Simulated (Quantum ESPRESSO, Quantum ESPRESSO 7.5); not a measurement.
# 2H-TaSe2, 1 layer: vacuum convergence

Aim: how far one choice must go before the vacuum level and the energy of 2H-TaSe2, 1 layer stand still, and what it costs.

Program: Quantum ESPRESSO 7.5. Level of theory: plane-wave DFT, PBE, SG15 norm-conserving pseudopotentials. Results are calculated unless marked as measured.

### 1. The starting structure

The cell holds 3 atoms: 2 Se and 1 Ta. Cell: a = 3.470 Å, b = 3.470 Å, c = 27.768 Å, α = 90.0°, β = 90.0°, γ = 120.0°. It derives from TaSe2. Vacuum lies along c.

### 2. SCF with pw.x: 24 Å of vacuum

The first run is the reference of the series.

c0.in

```
&control
  prefix = 'c0'
  outdir = './out'
  pseudo_dir = './pseudo'
  calculation = 'scf'
  tprnfor = .true.
/
&system
  ibrav = 0
  nat = 3
  ntyp = 2
  ecutwfc = 60
  ecutrho = 240
  occupations = 'smearing'
  smearing = 'fd'
  degauss = 0.004
  nspin = 2
  starting_magnetization(2) = 0.17
/
&electrons
  conv_thr = 1e-07
  mixing_beta = 0.4
  electron_maxstep = 120
  mixing_mode = 'local-TF'
/
ATOMIC_SPECIES
  Se  78.9710  Se_ONCV_PBE-1.2.upf
  Ta  180.9479  Ta_ONCV_PBE-1.2.upf
CELL_PARAMETERS angstrom
  3.47000000000000 0.00000000000000 0.00000000000000
  -1.73500000000000 3.00510815113200 0.00000000000000
  0.00000000000000 0.00000000000000 27.76768717738969
ATOMIC_POSITIONS crystal
  Se  0.333333333333 0.666666666667 0.432156986044
  Ta  0.000000000000 0.000000000000 0.500000000000
  Se  0.333333333333 0.666666666667 0.567843013956
K_POINTS automatic
  12 12 1 0 0 0
```

The run is started by

```console
$ OMP_NUM_THREADS=1 mpirun -n 4 pw.x -nk 4 -in c0.in > c0.out
```

What it wrote:

```text
Program PWSCF v.7.5 starts
[citation notice left out]

     Parallel version (MPI & OpenMP), running on       4 processor cores
     Number of MPI processes:                 4
     Threads/MPI process:                     1

     MPI processes distributed on     1 nodes
[...]
Current dimensions of program PWSCF are:
     Max number of different atomic species (ntypx) = 10
     Max number of k-points (npk) =  40000
     Max angular momentum in pseudopotentials (lmaxx) =  4
     Message from routine setup:
     using ibrav=0 with symmetry is DISCOURAGED, use correct ibrav instead

     K-points division:     npool     =       4
     Subspace diagonalization in iterative solution of the eigenvalue problem:
     a serial algorithm will be used

     G-vector sticks info
     --------------------
     sticks:   dense  smooth     PW     G-vecs:    dense   smooth      PW
     Sum         721     721    211               122527   122527   19467

     Using Slab Decomposition

     bravais-lattice index     =            0
     lattice parameter (alat)  =       6.5573  a.u.
     unit-cell volume          =    1954.0060 (a.u.)^3
     number of atoms/cell      =            3
     number of atomic types    =            2
     number of electrons       =        39.00
     number of Kohn-Sham states=           24
     kinetic-energy cutoff     =      60.0000  Ry
     charge density cutoff     =     240.0000  Ry
     scf convergence threshold =      1.0E-07
     mixing beta               =       0.4000
     number of iterations used =            8  local-TF  mixing
     Exchange-correlation= PBE
                           (   1   4   3   4   0   0   0)

     celldm(1)=   6.557350  celldm(2)=   0.000000  celldm(3)=   0.000000
     celldm(4)=   0.000000  celldm(5)=   0.000000  celldm(6)=   0.000000

     crystal axes: (cart. coord. in units of alat)
               a(1) = (   1.000000   0.000000   0.000000 )
               a(2) = (  -0.500000   0.866025   0.000000 )
               a(3) = (   0.000000   0.000000   8.002215 )

     reciprocal axes: (cart. coord. in units 2 pi/alat)
               b(1) = (  1.000000  0.577350 -0.000000 )
               b(2) = (  0.000000  1.154701  0.000000 )
               b(3) = (  0.000000 -0.000000  0.124965 )

     PseudoPot. # 1 for Se read from file:
     ./pseudo/Se_ONCV_PBE-1.2.upf
     Pseudo is Norm-conserving, Zval =  6.0
     Generated using ONCVPSP code by D. R. Hamann
     Using radial grid of  602 points,  6 beta functions with:
                l(1) =   0
                l(2) =   0
                l(3) =   1
                l(4) =   1
                l(5) =   2
                l(6) =   2

     PseudoPot. # 2 for Ta read from file:
     ./pseudo/Ta_ONCV_PBE-1.2.upf
     Pseudo is Norm-conserving, Zval = 27.0
     Generated using ONCVPSP code by D. R. Hamann
     Using radial grid of  602 points,  8 beta functions with:
                l(1) =   0
                l(2) =   0
                l(3) =   1
                l(4) =   1
                l(5) =   2
                l(6) =   2
                l(7) =   3
                l(8) =   3

     atomic species   valence    mass     pseudopotential
     Se                6.00    78.97100     Se( 1.00)
     Ta               27.00   180.94790     Ta( 1.00)

     Starting magnetic structure
     atomic species   magnetization
     Se              0.000
     Ta              0.170

     12 Sym. Ops. (no inversion) found

   Cartesian axes

     site n.     atom                  positions (alat units)
         1        Se     tau(   1) = (  -0.0000000   0.5773503   3.4582133  )
         2        Ta     tau(   2) = (   0.0000000   0.0000000   4.0011077  )
         3        Se     tau(   3) = (  -0.0000000   0.5773503   4.5440021  )

     number of k points=    19  Fermi-Dirac smearing, width (Ry)=  0.0040
                       cart. coord. in units 2pi/alat
        k(    1) = (   0.0000000   0.0000000   0.0000000), wk =   0.0069444
        k(    2) = (   0.0000000   0.0962250   0.0000000), wk =   0.0416667
        k(    3) = (   0.0000000   0.1924501   0.0000000), wk =   0.0416667
        k(    4) = (   0.0000000   0.2886751   0.0000000), wk =   0.0416667
        k(    5) = (   0.0000000   0.3849002   0.0000000), wk =   0.0416667
        k(    6) = (   0.0000000   0.4811252   0.0000000), wk =   0.0416667
        k(    7) = (   0.0000000  -0.5773503   0.0000000), wk =   0.0208333
        k(    8) = (   0.0833333   0.1443376   0.0000000), wk =   0.0416667
        k(    9) = (   0.0833333   0.2405626   0.0000000), wk =   0.0833333
        k(   10) = (   0.0833333   0.3367877   0.0000000), wk =   0.0833333
[...]
k(   19) = (   0.3333333   0.5773503   0.0000000), wk =   0.0138889

     Dense  grid:   122527 G-vectors     FFT dimensions: (  36,  36, 270)

     Estimated max dynamical RAM per process >     266.27 MB

     Estimated total dynamical RAM >     885.58 MB
     Generating pointlists ...
     new r_m :   0.3269 (alat units)  2.1437 (a.u.) for type    1
     new r_m :   0.3269 (alat units)  2.1437 (a.u.) for type    2

     Initial potential from superposition of free atoms

     starting charge      38.8748, renormalised to      39.0000

     negative rho (up, down):  1.226E-04 1.014E-04
     Starting wfcs are random

     total cpu time spent up to now is        2.0 secs

     per-process dynamical memory:   166.9 Mb

     Self-consistent Calculation

     iteration #  1     ecut=    60.00 Ry     beta= 0.40
     Davidson diagonalization with overlap
     ethr =  1.00E-02,  avg # of iterations = 17.1

     negative rho (up, down):  2.156E-05 3.061E-05

     total cpu time spent up to now is       26.4 secs

     total energy              =    -534.56116418 Ry
     estimated scf accuracy    <       0.55551650 Ry

     total magnetization       =     0.89 Bohr mag/cell
     absolute magnetization    =     1.14 Bohr mag/cell

     iteration #  2     ecut=    60.00 Ry     beta= 0.40
[...]
negative rho (up, down):  8.754E-06 9.829E-06

[...]
total energy              =    -534.59338930 Ry
     estimated scf accuracy    <       0.19406795 Ry

     total magnetization       =     0.84 Bohr mag/cell
     absolute magnetization    =     1.03 Bohr mag/cell

     iteration #  3     ecut=    60.00 Ry     beta= 0.40
[...]
negative rho (up, down):  1.609E-08 2.156E-08

[...]
total energy              =    -534.61564690 Ry
     estimated scf accuracy    <       0.01532430 Ry

     total magnetization       =     0.70 Bohr mag/cell
     absolute magnetization    =     0.75 Bohr mag/cell

     iteration #  4     ecut=    60.00 Ry     beta= 0.40
[...]
total energy              =    -534.61762196 Ry
     estimated scf accuracy    <       0.00401973 Ry

     total magnetization       =     0.68 Bohr mag/cell
     absolute magnetization    =     0.72 Bohr mag/cell

     iteration #  5     ecut=    60.00 Ry     beta= 0.40
[...]
total energy              =    -534.61834891 Ry
     estimated scf accuracy    <       0.00096703 Ry

     total magnetization       =     0.57 Bohr mag/cell
     absolute magnetization    =     0.59 Bohr mag/cell

     iteration #  6     ecut=    60.00 Ry     beta= 0.40
[...]
total energy              =    -534.61862432 Ry
     estimated scf accuracy    <       0.00015826 Ry

     total magnetization       =     0.53 Bohr mag/cell
     absolute magnetization    =     0.54 Bohr mag/cell

     iteration #  7     ecut=    60.00 Ry     beta= 0.40
[...]
total energy              =    -534.61877807 Ry
     estimated scf accuracy    <       0.00077420 Ry

     total magnetization       =     0.45 Bohr mag/cell
     absolute magnetization    =     0.45 Bohr mag/cell

     iteration #  8     ecut=    60.00 Ry     beta= 0.40
[...]
total energy              =    -534.61874346 Ry
     estimated scf accuracy    <       0.00025908 Ry

     total magnetization       =     0.41 Bohr mag/cell
     absolute magnetization    =     0.41 Bohr mag/cell

     iteration #  9     ecut=    60.00 Ry     beta= 0.40
[...]
total energy              =    -534.61885512 Ry
     estimated scf accuracy    <       0.00002537 Ry

     total magnetization       =     0.31 Bohr mag/cell
     absolute magnetization    =     0.32 Bohr mag/cell

     iteration # 10     ecut=    60.00 Ry     beta= 0.40
[...]
total energy              =    -534.61891703 Ry
     estimated scf accuracy    <       0.00004444 Ry

     total magnetization       =     0.22 Bohr mag/cell
     absolute magnetization    =     0.23 Bohr mag/cell

     iteration # 11     ecut=    60.00 Ry     beta= 0.40
[...]
negative rho (up, down):  1.101E-05 1.155E-05

[...]
total energy              =    -534.61896577 Ry
     estimated scf accuracy    <       0.00000681 Ry

     total magnetization       =     0.15 Bohr mag/cell
     absolute magnetization    =     0.15 Bohr mag/cell

     iteration # 12     ecut=    60.00 Ry     beta= 0.40
[...]
negative rho (up, down):  5.170E-05 5.219E-05

[...]
total energy              =    -534.61899166 Ry
     estimated scf accuracy    <       0.00000400 Ry

     total magnetization       =     0.10 Bohr mag/cell
     absolute magnetization    =     0.10 Bohr mag/cell

     iteration # 13     ecut=    60.00 Ry     beta= 0.40
[...]
negative rho (up, down):  2.929E-05 2.939E-05

[...]
total energy              =    -534.61901185 Ry
     estimated scf accuracy    <       0.00000044 Ry

     total magnetization       =     0.06 Bohr mag/cell
     absolute magnetization    =     0.06 Bohr mag/cell

     iteration # 14     ecut=    60.00 Ry     beta= 0.40
[...]
negative rho (up, down):  1.151E-05 1.155E-05

[...]
total energy              =    -534.61901483 Ry
     estimated scf accuracy    <       0.00000023 Ry

     total magnetization       =     0.04 Bohr mag/cell
     absolute magnetization    =     0.04 Bohr mag/cell

     iteration # 15     ecut=    60.00 Ry     beta= 0.40
[...]
negative rho (up, down):  1.080E-05 1.081E-05

[...]
total energy              =    -534.61901563 Ry
     estimated scf accuracy    <       0.00000010 Ry

     total magnetization       =     0.03 Bohr mag/cell
     absolute magnetization    =     0.03 Bohr mag/cell

     iteration # 16     ecut=    60.00 Ry     beta= 0.40
[...]
Magnetic moment per site  (integrated on atomic sphere of radius R)
     atom   1 (R=0.327)  charge=  4.3256  magn=  0.0017
     atom   2 (R=0.327)  charge= 24.0978  magn=  0.0164
     atom   3 (R=0.327)  charge=  4.3256  magn=  0.0017

[...]
End of self-consistent calculation

 ------ SPIN UP ------------

          k = 0.0000 0.0000 0.0000 ( 15183 PWs)   bands (ev):

   -69.6392 -36.0018 -35.9838 -35.9838 -21.4015 -21.3857 -21.3060 -21.3060
   -21.3056 -21.2959 -21.2959 -14.6467 -13.9557  -6.4739  -3.1943  -2.3218
    -2.3218  -1.4426  -1.4426  -1.0944   1.4963   1.4963   1.7905   1.7905

          k = 0.0000 0.0962 0.0000 ( 15224 PWs)   bands (ev):

   -69.6388 -35.9998 -35.9952 -35.9865 -21.4009 -21.3864 -21.3062 -21.3057
   -21.3051 -21.2963 -21.2960 -14.5688 -13.9084  -6.3538  -3.2501  -2.6619
    -2.2530  -1.6533  -1.5997  -1.0973   1.1649   1.4332   1.6319   1.9288

          k = 0.0000 0.1925 0.0000 ( 15254 PWs)   bands (ev):

   -69.6375 -36.0264 -35.9944 -35.9940 -21.3992 -21.3884 -21.3067 -21.3049
   -21.3042 -21.2973 -21.2962 -14.3463 -13.7738  -6.0174  -3.4602  -3.4387
    -2.2178  -2.0754  -1.9649  -1.1854   0.7895   1.3157   1.5391   2.2280

          k = 0.0000 0.2887 0.0000 ( 15370 PWs)   bands (ev):

   -69.6358 -36.0687 -36.0043 -35.9870 -21.3969 -21.3911 -21.3073 -21.3038
   -21.3029 -21.2987 -21.2965 -14.0156 -13.5752  -5.5652  -4.3578  -3.8820
    -2.7554  -2.3699  -1.8711  -1.4495   0.7977   1.2944   1.7173   2.5109

          k = 0.0000 0.3849 0.0000 ( 15362 PWs)   bands (ev):

   -69.6341 -36.1107 -36.0145 -35.9796 -21.3946 -21.3937 -21.3079 -21.3027
   -21.3017 -21.3002 -21.2968 -13.6442 -13.3556  -5.5169  -4.7620  -4.5442
    -2.9906  -2.7089  -1.7315  -1.6918   1.1462   1.4671   2.0172   2.6970

          k = 0.0000 0.4811 0.0000 ( 15390 PWs)   bands (ev):

   -69.6328 -36.1411 -36.0220 -35.9741 -21.3957 -21.3929 -21.3083 -21.3019
   -21.3012 -21.3007 -21.2970 -13.3364 -13.1782  -6.0327  -5.0798  -4.5295
    -3.0690  -2.9286  -1.7103  -1.6781   1.6226   1.7491   2.2660   2.7893

[...]
the Fermi energy is    -1.2237 ev

!    total energy              =    -534.61901566 Ry
     estimated scf accuracy    <       0.00000002 Ry
     smearing contrib. (-TS)   =      -0.00259390 Ry
     internal energy E=F+TS    =    -534.61642176 Ry

     The total energy is F=E-TS. E is the sum of the following terms:
     one-electron contribution =   -3553.37151257 Ry
     hartree contribution      =    1780.61140729 Ry
     xc contribution           =     -48.59597579 Ry
     ewald contribution        =    1286.73965930 Ry

     total magnetization       =     0.03 Bohr mag/cell
     absolute magnetization    =     0.03 Bohr mag/cell

     convergence has been achieved in  16 iterations

     Forces acting on atoms (cartesian axes, Ry/au):

     atom    1 type  1   force =     0.00000000   -0.00000000    0.09429352
     atom    2 type  2   force =     0.00000000   -0.00000000    0.00000000
     atom    3 type  1   force =     0.00000000   -0.00000000   -0.09429352

     Total force =     0.133351     Total SCF correction =     0.000113

[...]
=------------------------------------------------------------------------------=
   JOB DONE.
=------------------------------------------------------------------------------=
```

Wall time 2 min (4 MPI ranks of Arm Neoverse V2, shared host); peak memory 1 GiB.

Read from the output:

* free energy: -7273.8623 eV
* energy at zero smearing: -7273.8446 eV
* Fermi energy: -1.224 eV
* magnetization: 0.03 μB
* absolute magnetization: 0.03 μB
* site moments: 0.0017, 0.0164, 0.0017 μB

The program's own clock; routines nest. Time by routine:

```csv
routine,wall time (s),calls
PWSCF,116.9,1
electrons,114.3,1
c_bands,88.03,16
cegterg,78.19,160
h_psi,66.37,804
fftw,60.14,28258
vloc_psi,56.95,804
mix_rho,12.25,16
sum_band,10.42,16
ffts,8.16,1807
calbec,4.86,844
add_vuspsi,4.74,804
h_psi:calbec,4.53,804
v_of_rho,3.31,17
```

The run needed 16 iterations to bring the estimated error under 1e-07 Ry; the largest force on any atom, held or free, is 2.42 eV/Å, so this geometry is far from relaxed and its levels are not those of the real material. The starting moments died out.

### 3. Electrostatic potential

The vacuum level is read from the electrostatic potential (plot_num = 11), averaged over planes.

c0.pot.in

```
&inputpp
  prefix = 'c0'
  outdir = './out'
  filplot = 'c0.pot.dat'
  plot_num = 11
/
```

The run is started by

```console
$ OMP_NUM_THREADS=1 mpirun -n 4 pp.x -in c0.pot.in > c0.pot.out
```

What it wrote:

```text
[banner, memory and clock lines left out]
Program POST-PROC v.7.5 starts

          URL

     ./out/c0.save/

     IMPORTANT: XC functional enforced from input :
     Exchange-correlation= PBE
                           (   1   4   3   4   0   0   0)
     Any further DFT definition will be discarded
     Please, verify this is what you really want

     Calling punch_plot, plot_num =  11
     Writing data to file  c0.pot.dat
     Message from routine chdens:
     namelist plot not found or invalid, exiting
```

Wall time 0.79 s (4 MPI ranks); peak memory 0.09 GiB.

This step gave:

| Property | Result |
| --- | --- |
| potential in the middle of the vacuum, over the Fermi level | 5.265 eV |

Electrostatic potential energy of an electron; zero at the Fermi level. Table of potential energy, planar mean by z:

```csv
z (Å),"potential energy, planar mean (eV)"
0,5.26
1,5.26
2,5.26
3,5.26
4,5.26
5,5.26
6,5.26
7,5.26
8,5.26
9,5.26
10,5.15
11,2.92
12,-15.1
13,-2.82
14,-16.9
15,-2.55
16,-12.1
17,4.10
18,5.21
19,5.26
20,5.26
21,5.26
22,5.26
23,5.26
24,5.26
25,5.26
26,5.26
27,5.26
```

Inside the slab this potential holds the local part of the pseudopotentials, which can be repulsive at the nuclei; only its value in the vacuum has a meaning of its own.

[end of part 1 of 3]

[Logs are printed without paths, hosts, clocks, repeated set-up lines and the standing remarks that a program may print on its own settings, such as how far it seeks lower states.]

[Hosts, paths, dates, database ids (printed as entryN), source tags and the programs' standing remarks are cut or masked in the printed files.]

[Maps of the electrostatic potential energy from the unnamed code leave out the sawtooth potential of an applied field or a dipole correction, so their vacuum need not be flat; planar profiles and work functions include it.]
